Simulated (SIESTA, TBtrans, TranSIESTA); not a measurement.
# Transport through 1,7-heptanediamine between two Ag chains (relaxed at zero bias, lead layers held), part 5 of 5

Aim: the current through 1,7-heptanediamine between two Ag chains (relaxed at zero bias, lead layers held) as the bias grows, with the potential solved under bias. The current runs along the third cell vector; the first and last atoms are layers of the leads.

SIESTA 5.4.2, TranSIESTA 5.4.2 and TBtrans 5.4.2; PBE, numerical atomic orbitals (DZP), PseudoDojo norm-conserving files converted to PSML; Green functions with half-infinite leads (the session's first sound run).

So far, transmission at the Fermi level: 1.3e-5 in steps 5, 9, 11, 12 and 15.

## (16) Transmission and current under bias, case bias reversed, bias -0.2 V

Level of this step: PBE, numerical atomic orbitals (DZP), PseudoDojo norm-conserving files converted to PSML; open system by non-equilibrium Green functions (TBtrans).

The self-consistent run for this step, of the same form as before, is left out; it ended after 7 cycles with 0.13 electron out of balance.

File TBT.fdf:

```
TS.Voltage -0.2 eV
%block TBT.k
  1 0 0 0.0
  0 1 0 0.0
  0 0 1 0.0
%endblock TBT.k
%block TBT.Contour.line
  from -2.0125 eV to 2.0125 eV
  delta 0.025 eV
  method mid-rule
%endblock TBT.Contour.line
TBT.T.Bulk true
TBT.DOS.Gf true
TBT.T.Eig 3
TBT.Elecs.Eta 0.0001 eV
TBT.DOS.A true
TBT.Current.Orb true
%include DEV.fdf
```

Run with:

```bash
$ OMP_NUM_THREADS=1 mpirun -n 4 tbtrans TBT.fdf > reverse.tbt-0.2.out
```

What it wrote:

```text
[set-up: chosen lines alone; mixer, timer, moment and ruler lines and repeats of a warning are left out throughout]
                           *  WELCOME TO TBtrans  *
reinit: Reading from file TBT.fdf
reinit: System Label: DEV
tbt: Number of transport k-points = 1
tbt: Electronic temperature (reference)             =  300.0000 K
tbt: Voltage                                        =   -0.2000 Volts
tbt:           >> Electrodes <<
tbt: >> Left
tbt:   Chemical shift                               =   -0.100000 eV
tbt:   Electronic temperature                       =  300.000000 K
[...]
tbt:   Electronic temperature                       =  300.000000 K
tbt:   Electrode self-energy imaginary Eta          =  0.1000E-03 eV
ts:              >> TBtrans contour <<
 Left principal cell is perfect!
 Right principal cell is perfect!
Region (31): [A]-device
  [ 4 -- 34 ]
  [ 1 -- 3 ]
  [ 4 -- 5 ]
  [ 35 -- 37 ]
  [ 33 -- 34 ]
Region (5): [TRI] device region
tbt: [memory] sum of electrode and sparse: 2.378 MB
tbt: Estimated file size of DEV.TBT.nc: 24.825 MB
[...]
Currents (ensure entire Fermi function window):
Left -> Right, V [V] / I [A]: -.200000     V / -.102806E-09 A
Left -> Right, V [V] / P [W]: -.200000     V / -.986347E-11 W
```

It took 2 s on 4 MPI ranks of Arm Neoverse V1, shared host; peak memory 0.26 GiB.

One spin; bias -0.2 V; set to 0 where a lead has no channel. Transmission against energy, zero at the mean Fermi level:

| energy (eV) | transmission |
| --- | --- |
| -2.000 | 5.7e-6 |
| -1.875 | 1.6e-5 |
| -1.800 | 6.8e-6 |
| -1.600 | 1.7e-5 |
| -1.575 | 2.3e-5 |
| -1.400 | 0 |
| -1.200 | 0 |
| -1.000 | 1.3e-5 |
| -0.925 | 3.6e-5 |
| -0.800 | 3.0e-5 |
| -0.600 | 2.3e-5 |
| -0.400 | 1.8e-5 |
| -0.200 | 1.5e-5 |
| 0.000 | 1.3e-5 |
| 0.200 | 1.2e-5 |
| 0.400 | 1.0e-5 |
| 0.600 | 9.0e-6 |
| 0.800 | 8.1e-6 |
| 1.000 | 7.3e-6 |
| 1.200 | 6.6e-6 |
| 1.400 | 5.9e-6 |
| 1.600 | 5.3e-6 |
| 1.800 | 4.6e-6 |
| 2.000 | 4.0e-6 |

The current is -0.206 nA for both spins, so I/V is 1.3e-5 G0. TBtrans prints one spin, half of that.

## (17) Self-consistent junction under bias, case bias reversed, bias -0.4 V

This step: PBE, numerical atomic orbitals (DZP), PseudoDojo norm-conserving files converted to PSML; open system by non-equilibrium Green functions (TranSIESTA 5.4.2).

The bias moves on to -0.4 V from the last converged density.

File DEV.fdf:

```
SystemLabel DEV
NumberOfAtoms 37
NumberOfSpecies 4
%block ChemicalSpeciesLabel
  1 47 Ag
  2 1 H
  3 7 N
  4 6 C
%endblock ChemicalSpeciesLabel
LatticeConstant 1.0 Ang
%block LatticeVectors
  10.647218 0.000000 0.000000
  0.000000 10.994315 0.000000
  0.000000 0.000000 37.383913
%endblock LatticeVectors
AtomicCoordinatesFormat Ang
%block AtomicCoordinatesAndAtomicSpecies
  5.323609 5.497158 1.330000 1
  5.323609 5.497158 3.990000 1
  5.323609 5.497158 6.650000 1
  5.320410 5.506777 9.254992 1
  5.234665 5.755963 11.789864 1
  6.397930 3.915748 12.807697 2
  4.994721 3.689211 13.638579 2
  5.827183 4.302772 13.583955 3
  7.143665 3.256320 14.932972 2
  7.393009 5.031532 14.804358 2
  6.606145 4.238611 14.849039 4
  5.742004 4.429216 16.105274 4
  5.251099 5.434642 16.080317 2
  4.910661 3.676331 16.100843 2
  7.408058 5.003182 17.404606 2
  6.566178 4.263681 17.401042 4
  7.054785 3.254691 17.398871 2
  4.905278 3.673729 18.691955 2
  5.737539 4.424028 18.691956 4
  5.240875 5.427731 18.691957 2
  7.054784 3.254689 19.985041 2
  6.566179 4.263678 19.982871 4
  7.408057 5.003179 19.979309 2
  4.910660 3.676324 21.283069 2
  5.251093 5.434636 21.303595 2
  5.741993 4.429212 21.278640 4
  6.606155 4.238612 22.534879 4
  7.393002 5.031525 22.579552 2
  7.143659 3.256316 22.450942 2
  5.827127 4.302762 23.799932 3
  4.994739 3.689234 23.745337 2
  6.397944 3.915733 24.576235 2
  5.234668 5.755958 25.594051 1
  5.320410 5.506777 28.128923 1
  5.323609 5.497158 30.733913 1
  5.323609 5.497158 33.393913 1
  5.323609 5.497158 36.053913 1
%endblock AtomicCoordinatesAndAtomicSpecies
XC.Functional GGA
XC.Authors PBE
PAO.BasisSize DZP
PAO.EnergyShift 0.01 Ry
PAO.SplitNorm 0.15
Mesh.Cutoff 300 Ry
ElectronicTemperature 300 K
Spin non-polarized
MaxSCFIterations 120
SCF.MustConverge true
SCF.DM.Tolerance 0.002
SCF.H.Tolerance 0.03 eV
TS.SCF.DM.Tolerance 0.0001
TS.SCF.H.Tolerance 3.675e-04 Ry
SCF.Mixer.Method Pulay
SCF.Mixer.Weight 0.1
SCF.Mixer.History 4
WriteMullikenPop 1
%block kgrid.MonkhorstPack
  1 0 0 0.0
  0 1 0 0.0
  0 0 5 0.0
%endblock kgrid.MonkhorstPack
%block TS.Elecs
  Left
  Right
%endblock TS.Elecs
%block TS.Elec.Left
  HS ELEC.TSHS
  DM-init bulk
  chemical-potential Left
  semi-inf-direction -A3
  electrode-position 1
  bulk true
  Eta 0.0001 eV
  Out-of-core true
  tbt.Out-of-core false
%endblock TS.Elec.Left
%block TS.Elec.Right
  HS ELEC.TSHS
  DM-init bulk
  chemical-potential Right
  semi-inf-direction +A3
  electrode-position end -1
  bulk true
  Eta 0.0001 eV
  Out-of-core true
  tbt.Out-of-core false
%endblock TS.Elec.Right
%block TS.ChemPots
  Left
  Right
%endblock TS.ChemPots
%block TS.ChemPot.Left
  mu V/2
  contour.eq
    begin
      C-Left
      T-Left
    end
%endblock TS.ChemPot.Left
%block TS.Contour.C-Left
  part circle
  from -110.0 eV + V/2 to -10 kT + V/2
  points 40
  method g-legendre
%endblock TS.Contour.C-Left
%block TS.Contour.T-Left
  part tail
  from prev to inf
  points 10
  method g-fermi
%endblock TS.Contour.T-Left
%block TS.ChemPot.Right
  mu -V/2
  contour.eq
    begin
      C-Right
      T-Right
    end
%endblock TS.ChemPot.Right
%block TS.Contour.C-Right
  part circle
  from -110.0 eV - V/2 to -10 kT - V/2
  points 40
  method g-legendre
%endblock TS.Contour.C-Right
%block TS.Contour.T-Right
  part tail
  from prev to inf
  points 10
  method g-fermi
%endblock TS.Contour.T-Right
TS.Elecs.Neglect.Principal true
TS.Contours.Eq.Pole 2.5 eV
%block TS.Contours.nEq
  neq
%endblock TS.Contours.nEq
%block TS.Contour.nEq.neq
  part line
  from -|V|/2 - 5 kT to |V|/2 + 5 kT
  delta 0.02 eV
  method mid-rule
%endblock TS.Contour.nEq.neq
SaveElectrostaticPotential true
DM.UseSaveDM true
SolutionMethod transiesta
TS.Voltage -0.4 eV
TS.SCF.dQ.Converge false
TS.Contours.nEq.Eta 0.005 eV
```

Run with:

```bash
$ OMP_NUM_THREADS=1 mpirun -n 4 siesta DEV.fdf > reverse.scf-0.4.out
```

What it wrote:

```text
[...]
initatomlists: Number of atoms, orbitals, and projectors:     37   397   342
siesta: k-grid: Number of k-points = 3
ts: Voltage                                         =   -0.4000 Volts
Attempting to read DM, EDM from TSDE file... Succeeded...
InitMesh: MESH = 120 x 120 x 400 = 5760000
[...]
iscf     Eharris(eV)        E_KS(eV)     FreeEng(eV)     dDmax    Ef(eV) dHmax(eV)
[...]
ts-scf:    4   -52541.276297   -52541.277440   -52541.277440  0.000904 -4.113487  0.005788
ts-q:   131.590    56.648     0.313    56.648     0.314 -0.134E+00
[...]
ts-q:   131.591    56.648     0.313    56.648     0.314 -0.134E+00
ts-scf:    7   -52541.278685   -52541.278759   -52541.278759  0.000047 -4.113487  0.000602
[...]
SCF Convergence by DM+H criterion
max |DM_out - DM_in|         :     0.0000468702
max |H_out - H_in|      (eV) :     0.0006015626
     Q(TS) - Q(dev)          :    -0.1342540744
SCF cycle converged after 7 iterations
Total charge                  [Q]  :    245.86575
Excess charge                [dQ]  : -1.34254E-01
siesta:         Total =  -44147.027080
siesta:         Fermi =      -4.113487
dhscf: Vacuum level (max, mean) =    0.240126   -0.584547 eV
Job completed
```

Wall time 18 s (4 MPI ranks); peak memory 1.5 GiB.

Electrostatic, mean over the points within 1.5 Å of the atoms' projections. Potential energy less that at 0 V, bias -0.4 V against z:

z (Å), potential energy less that at 0 V, bias -0.4 V (eV) and a bar from the least value:
```
        0     -0.200 
        2     -0.194 
        4     -0.189 #
        6     -0.186 #
        8     -0.181 #
       10     -0.178 ##
       12     -0.160 ###
       14     -0.113 #######
       16     -0.064 ##########
       18     -0.016 ##############
       20      0.030 #################
       22      0.078 #####################
       24      0.128 #########################
       26      0.170 ############################
       28      0.177 ############################
       30      0.185 #############################
       32      0.187 #############################
       34      0.191 ##############################
       36      0.197 ##############################
```

The open region is not held to a fixed charge; it ends 0.13 electron under neutrality, which is much: levels can be shifted.

## (18) Transmission and current under bias, case bias reversed, bias -0.4 V

This step: PBE, numerical atomic orbitals (DZP), PseudoDojo norm-conserving files converted to PSML; open system by non-equilibrium Green functions (TBtrans 5.4.2).

Changes to TBT.fdf since step 16:

```diff
@@ -1,2 +1,2 @@
-TS.Voltage -0.2 eV
+TS.Voltage -0.4 eV
 %block TBT.k
```

Run with:

```bash
$ OMP_NUM_THREADS=1 mpirun -n 4 tbtrans TBT.fdf > reverse.tbt-0.4.out
```

What it wrote:

```text
[set-up: chosen lines alone; mixer, timer, moment and ruler lines and repeats of a warning are left out throughout]
                           *  WELCOME TO TBtrans  *
reinit: Reading from file TBT.fdf
reinit: System Label: DEV
tbt: Number of transport k-points = 1
tbt: Electronic temperature (reference)             =  300.0000 K
tbt: Voltage                                        =   -0.4000 Volts
tbt:           >> Electrodes <<
tbt: >> Left
tbt:   Chemical shift                               =   -0.200000 eV
tbt:   Electronic temperature                       =  300.000000 K
[...]
tbt:   Electronic temperature                       =  300.000000 K
tbt:   Electrode self-energy imaginary Eta          =  0.1000E-03 eV
ts:              >> TBtrans contour <<
 Left principal cell is perfect!
 Right principal cell is perfect!
Region (31): [A]-device
  [ 4 -- 34 ]
  [ 1 -- 3 ]
  [ 4 -- 5 ]
  [ 35 -- 37 ]
  [ 33 -- 34 ]
Region (5): [TRI] device region
tbt: [memory] sum of electrode and sparse: 2.378 MB
tbt: Estimated file size of DEV.TBT.nc: 24.825 MB
[...]
Currents (ensure entire Fermi function window):
Left -> Right, V [V] / I [A]: -.400000     V / -.205835E-09 A
Left -> Right, V [V] / P [W]: -.400000     V / -.388491E-10 W
```

Wall time 2.1 s (4 MPI ranks); peak memory 0.27 GiB.

One spin; bias -0.4 V; set to 0 where a lead has no channel. Table of transmission by energy, zero at the mean Fermi level:

energy (eV), transmission and a bar:
```
   -2.000    0.00001 #####
   -1.900    0.00001 ######
   -1.800    0.00001 #######
   -1.700    0.00001 #############
   -1.675    0.00002 ##################
   -1.600    0.00000 
   -1.500    0.00000 
   -1.400    0.00000 
   -1.300    0.00001 ######
   -1.275    0.00002 #####################
   -1.200    0.00000 
   -1.100    0.00000 
   -1.000    0.00000 
   -0.900    0.00001 ############
   -0.850    0.00003 ##############################
   -0.800    0.00003 ############################
   -0.700    0.00003 #######################
   -0.600    0.00002 ####################
   -0.500    0.00002 #################
   -0.400    0.00002 ################
   -0.300    0.00002 ##############
   -0.200    0.00002 #############
   -0.100    0.00001 ############
    0.000    0.00001 ###########
    0.100    0.00001 ###########
    0.200    0.00001 ##########
    0.300    0.00001 #########
    0.400    0.00001 #########
    0.500    0.00001 ########
    0.600    0.00001 ########
    0.700    0.00001 #######
    0.800    0.00001 #######
    0.900    0.00001 #######
    1.000    0.00001 ######
    1.100    0.00001 ######
    1.200    0.00001 ######
    1.300    0.00001 #####
    1.400    0.00001 #####
    1.500    0.00001 #####
    1.600    0.00001 ####
    1.700    0.00000 ####
    1.800    0.00000 ####
    1.900    0.00000 ####
    2.000    0.00000 ###
```

The current is -0.412 nA for both spins, so I/V is 1.3e-5 G0. TBtrans prints one spin, half of that. By hand: Landauer's sum over the window from -0.2 to 0.2 eV: T at five even points is 1.5e-5, 1.4e-5, 1.3e-5, 1.2e-5, 1.1e-5, Simpson's rule gives a mean of 1.3e-5, and I ≈ 77.48 µS × 1.3e-5 × -0.4 V = -0.411 nA, with sharp Fermi edges.

## (19) The series together

The runs compared:

| bias (V) | current (A, both spins) |
| --- | --- |
| -0.4 | -4.12e-10 |
| -0.2 | -2.06e-10 |
| -0.1 | -1.03e-10 |
| 0.1 | 1.03e-10 |
| 0.2 | 2.06e-10 |
| 0.4 | 4.12e-10 |
| 0.7 | 7.25e-10 |

The runs together. The transmission by energy, zero at the mean Fermi level:

| energy (eV) | -0.4 | -0.2 | -0.1 | 0.2 | 0.4 | 0.7 |
| --- | --- | --- | --- | --- | --- | --- |
| -2.000 | 6.0e-6 | 5.7e-6 | 5.7e-6 | 5.7e-6 | 6.0e-6 | 7.3e-6 |
| -1.900 | 6.6e-6 | 5.8e-6 | 6.0e-6 | 5.8e-6 | 6.6e-6 | 1.0e-5 |
| -1.800 | 8.2e-6 | 6.8e-6 | 6.6e-6 | 6.8e-6 | 8.2e-6 | 0 |
| -1.700 | 1.5e-5 | 9.1e-6 | 8.0e-6 | 9.1e-6 | 1.5e-5 | 0 |
| -1.675 | 2.1e-5 | 1.0e-5 | 8.4e-6 | 1.0e-5 | 2.1e-5 | 0 |
| -1.600 | 0 | 1.7e-5 | 1.3e-5 | 1.7e-5 | 0 | 0 |
| -1.575 | 0 | 2.3e-5 | 1.5e-5 | 2.3e-5 | 0 | 0 |
| -1.525 | 0 | 0 | 3.0e-5 | 0 | 0 | 0 |
| -1.500 | 0 | 0 | 0 | 0 | 0 | 0 |
| -1.400 | 0 | 0 | 0 | 0 | 0 | 1.1e-5 |
| -1.300 | 7.1e-6 | 0 | 0 | 0 | 7.1e-6 | 1.6e-5 |
| -1.275 | 2.4e-5 | 0 | 0 | 0 | 2.4e-5 | 1.7e-5 |
| -1.200 | 0 | 0 | 0 | 0 | 0 | 2.2e-5 |
| -1.100 | 0 | 0 | 0 | 0 | 0 | 0 |
| -1.000 | 0 | 1.3e-5 | 3.7e-5 | 1.3e-5 | 0 | 0 |
| -0.975 | 0 | 3.2e-5 | 3.8e-5 | 3.2e-5 | 0 | 0 |
| -0.925 | 0 | 3.6e-5 | 3.6e-5 | 3.6e-5 | 0 | 0 |
| -0.900 | 1.4e-5 | 3.5e-5 | 3.5e-5 | 3.6e-5 | 1.5e-5 | 0 |
| -0.850 | 3.5e-5 | 3.3e-5 | 3.2e-5 | 3.3e-5 | 3.5e-5 | 0 |
| -0.800 | 3.3e-5 | 3.0e-5 | 2.9e-5 | 3.0e-5 | 3.3e-5 | 0 |
| -0.700 | 2.7e-5 | 2.6e-5 | 2.5e-5 | 2.6e-5 | 2.7e-5 | 3.4e-5 |
| -0.600 | 2.3e-5 | 2.3e-5 | 2.2e-5 | 2.3e-5 | 2.3e-5 | 2.6e-5 |
| -0.500 | 2.0e-5 | 2.0e-5 | 2.0e-5 | 2.0e-5 | 2.0e-5 | 2.1e-5 |
| -0.400 | 1.8e-5 | 1.8e-5 | 1.8e-5 | 1.8e-5 | 1.8e-5 | 1.8e-5 |
| -0.300 | 1.7e-5 | 1.7e-5 | 1.7e-5 | 1.7e-5 | 1.7e-5 | 1.7e-5 |
| -0.200 | 1.5e-5 | 1.5e-5 | 1.5e-5 | 1.5e-5 | 1.5e-5 | 1.5e-5 |
| -0.100 | 1.4e-5 | 1.4e-5 | 1.4e-5 | 1.4e-5 | 1.4e-5 | 1.4e-5 |
| 0.000 | 1.3e-5 | 1.3e-5 | 1.3e-5 | 1.3e-5 | 1.3e-5 | 1.3e-5 |
| 0.100 | 1.2e-5 | 1.2e-5 | 1.2e-5 | 1.2e-5 | 1.2e-5 | 1.2e-5 |
| 0.200 | 1.1e-5 | 1.2e-5 | 1.2e-5 | 1.2e-5 | 1.1e-5 | 1.1e-5 |
| 0.300 | 1.1e-5 | 1.1e-5 | 1.1e-5 | 1.1e-5 | 1.1e-5 | 1.1e-5 |
| 0.400 | 1.0e-5 | 1.0e-5 | 1.0e-5 | 1.0e-5 | 1.0e-5 | 1.0e-5 |
| 0.500 | 9.6e-6 | 9.6e-6 | 9.6e-6 | 9.6e-6 | 9.6e-6 | 9.6e-6 |
| 0.600 | 9.0e-6 | 9.0e-6 | 9.0e-6 | 9.0e-6 | 9.0e-6 | 9.0e-6 |
| 0.700 | 8.5e-6 | 8.5e-6 | 8.5e-6 | 8.5e-6 | 8.5e-6 | 8.5e-6 |
| 0.800 | 8.1e-6 | 8.1e-6 | 8.1e-6 | 8.1e-6 | 8.1e-6 | 8.1e-6 |
| 0.900 | 7.7e-6 | 7.7e-6 | 7.7e-6 | 7.7e-6 | 7.7e-6 | 7.7e-6 |
| 1.000 | 7.3e-6 | 7.3e-6 | 7.3e-6 | 7.3e-6 | 7.3e-6 | 7.3e-6 |
| 1.100 | 6.9e-6 | 6.9e-6 | 6.9e-6 | 6.9e-6 | 6.9e-6 | 6.9e-6 |
| 1.200 | 6.6e-6 | 6.6e-6 | 6.6e-6 | 6.6e-6 | 6.6e-6 | 6.5e-6 |
| 1.300 | 6.2e-6 | 6.2e-6 | 6.3e-6 | 6.2e-6 | 6.2e-6 | 6.1e-6 |
| 1.400 | 5.9e-6 | 5.9e-6 | 5.9e-6 | 5.9e-6 | 5.9e-6 | 5.8e-6 |
| 1.500 | 5.5e-6 | 5.6e-6 | 5.6e-6 | 5.6e-6 | 5.5e-6 | 5.4e-6 |
| 1.600 | 5.2e-6 | 5.3e-6 | 5.3e-6 | 5.3e-6 | 5.2e-6 | 5.1e-6 |
| 1.700 | 4.9e-6 | 5.0e-6 | 5.0e-6 | 5.0e-6 | 4.9e-6 | 4.7e-6 |
| 1.800 | 4.6e-6 | 4.6e-6 | 4.7e-6 | 4.6e-6 | 4.6e-6 | 4.3e-6 |
| 1.900 | 4.2e-6 | 4.3e-6 | 4.3e-6 | 4.3e-6 | 4.2e-6 | 4.0e-6 |
| 2.000 | 3.9e-6 | 4.0e-6 | 4.0e-6 | 4.0e-6 | 3.9e-6 | 3.6e-6 |

## (20) Current against voltage, case bias reversed

This step: PBE, numerical atomic orbitals (DZP), PseudoDojo norm-conserving files converted to PSML; open system by non-equilibrium Green functions (SIESTA post-processed).

The current through one cell, both spins by bias:

| bias (V) | self-consistent (pA) | from the zero-bias transmission (pA) |
| --- | --- | --- |
| 0.000 | 0 | 0 |
| -0.100 | -103 | -103 |
| -0.200 | -206 | -206 |
| -0.400 | -412 | -414 |

## (21) Results

| Property | Result |
| --- | --- |
| conductance, first run | 1.3e-5 G₀ |
| largest force component left on a free atom in the relaxation shown, at its settings | 0.0487 eV/Å |
| current at 0.7 V, first run | 0.725 nA |
| current at -0.4 V, bias reversed | -0.412 nA |

What this shows: The junction conducts 1.3e-5 G0 at zero bias and carries 0.725 nA at 0.7 V. At ±0.4 V the two polarities carry the same current, as the symmetry of the junction demands. The junction passes 0.0013 % of what the lead's channels allow, which is tunnelling. At 0.7 V the self-consistent current is 0.99 times what the zero-bias transmission gives. The open region's charge is off by over 0.1 electron in 6 of the runs shown, so levels there can be shifted. Semilocal functionals misplace molecular levels, as a rule towards the Fermi level. The leads are evenly spaced chains of single atoms, an idealisation: real ones can dimerise or buckle, and some carry moments. Of the session's 31 records, 13 are not shown: repeated electrode runs and relaxations, cycles of the same form as earlier ones, some side tests of settings, or summaries that rest on unsound runs.

[Logs are printed without paths, hosts, clocks, repeated set-up lines and the standing remarks that a program may print on its own settings, such as how far it seeks lower states.]

[Hosts, paths, dates, database ids (printed as entryN), source tags and the programs' standing remarks are cut or masked in the printed files.]

[The hand estimate by Mott's formula is printed only where it lies within 25 % of the full integral.]
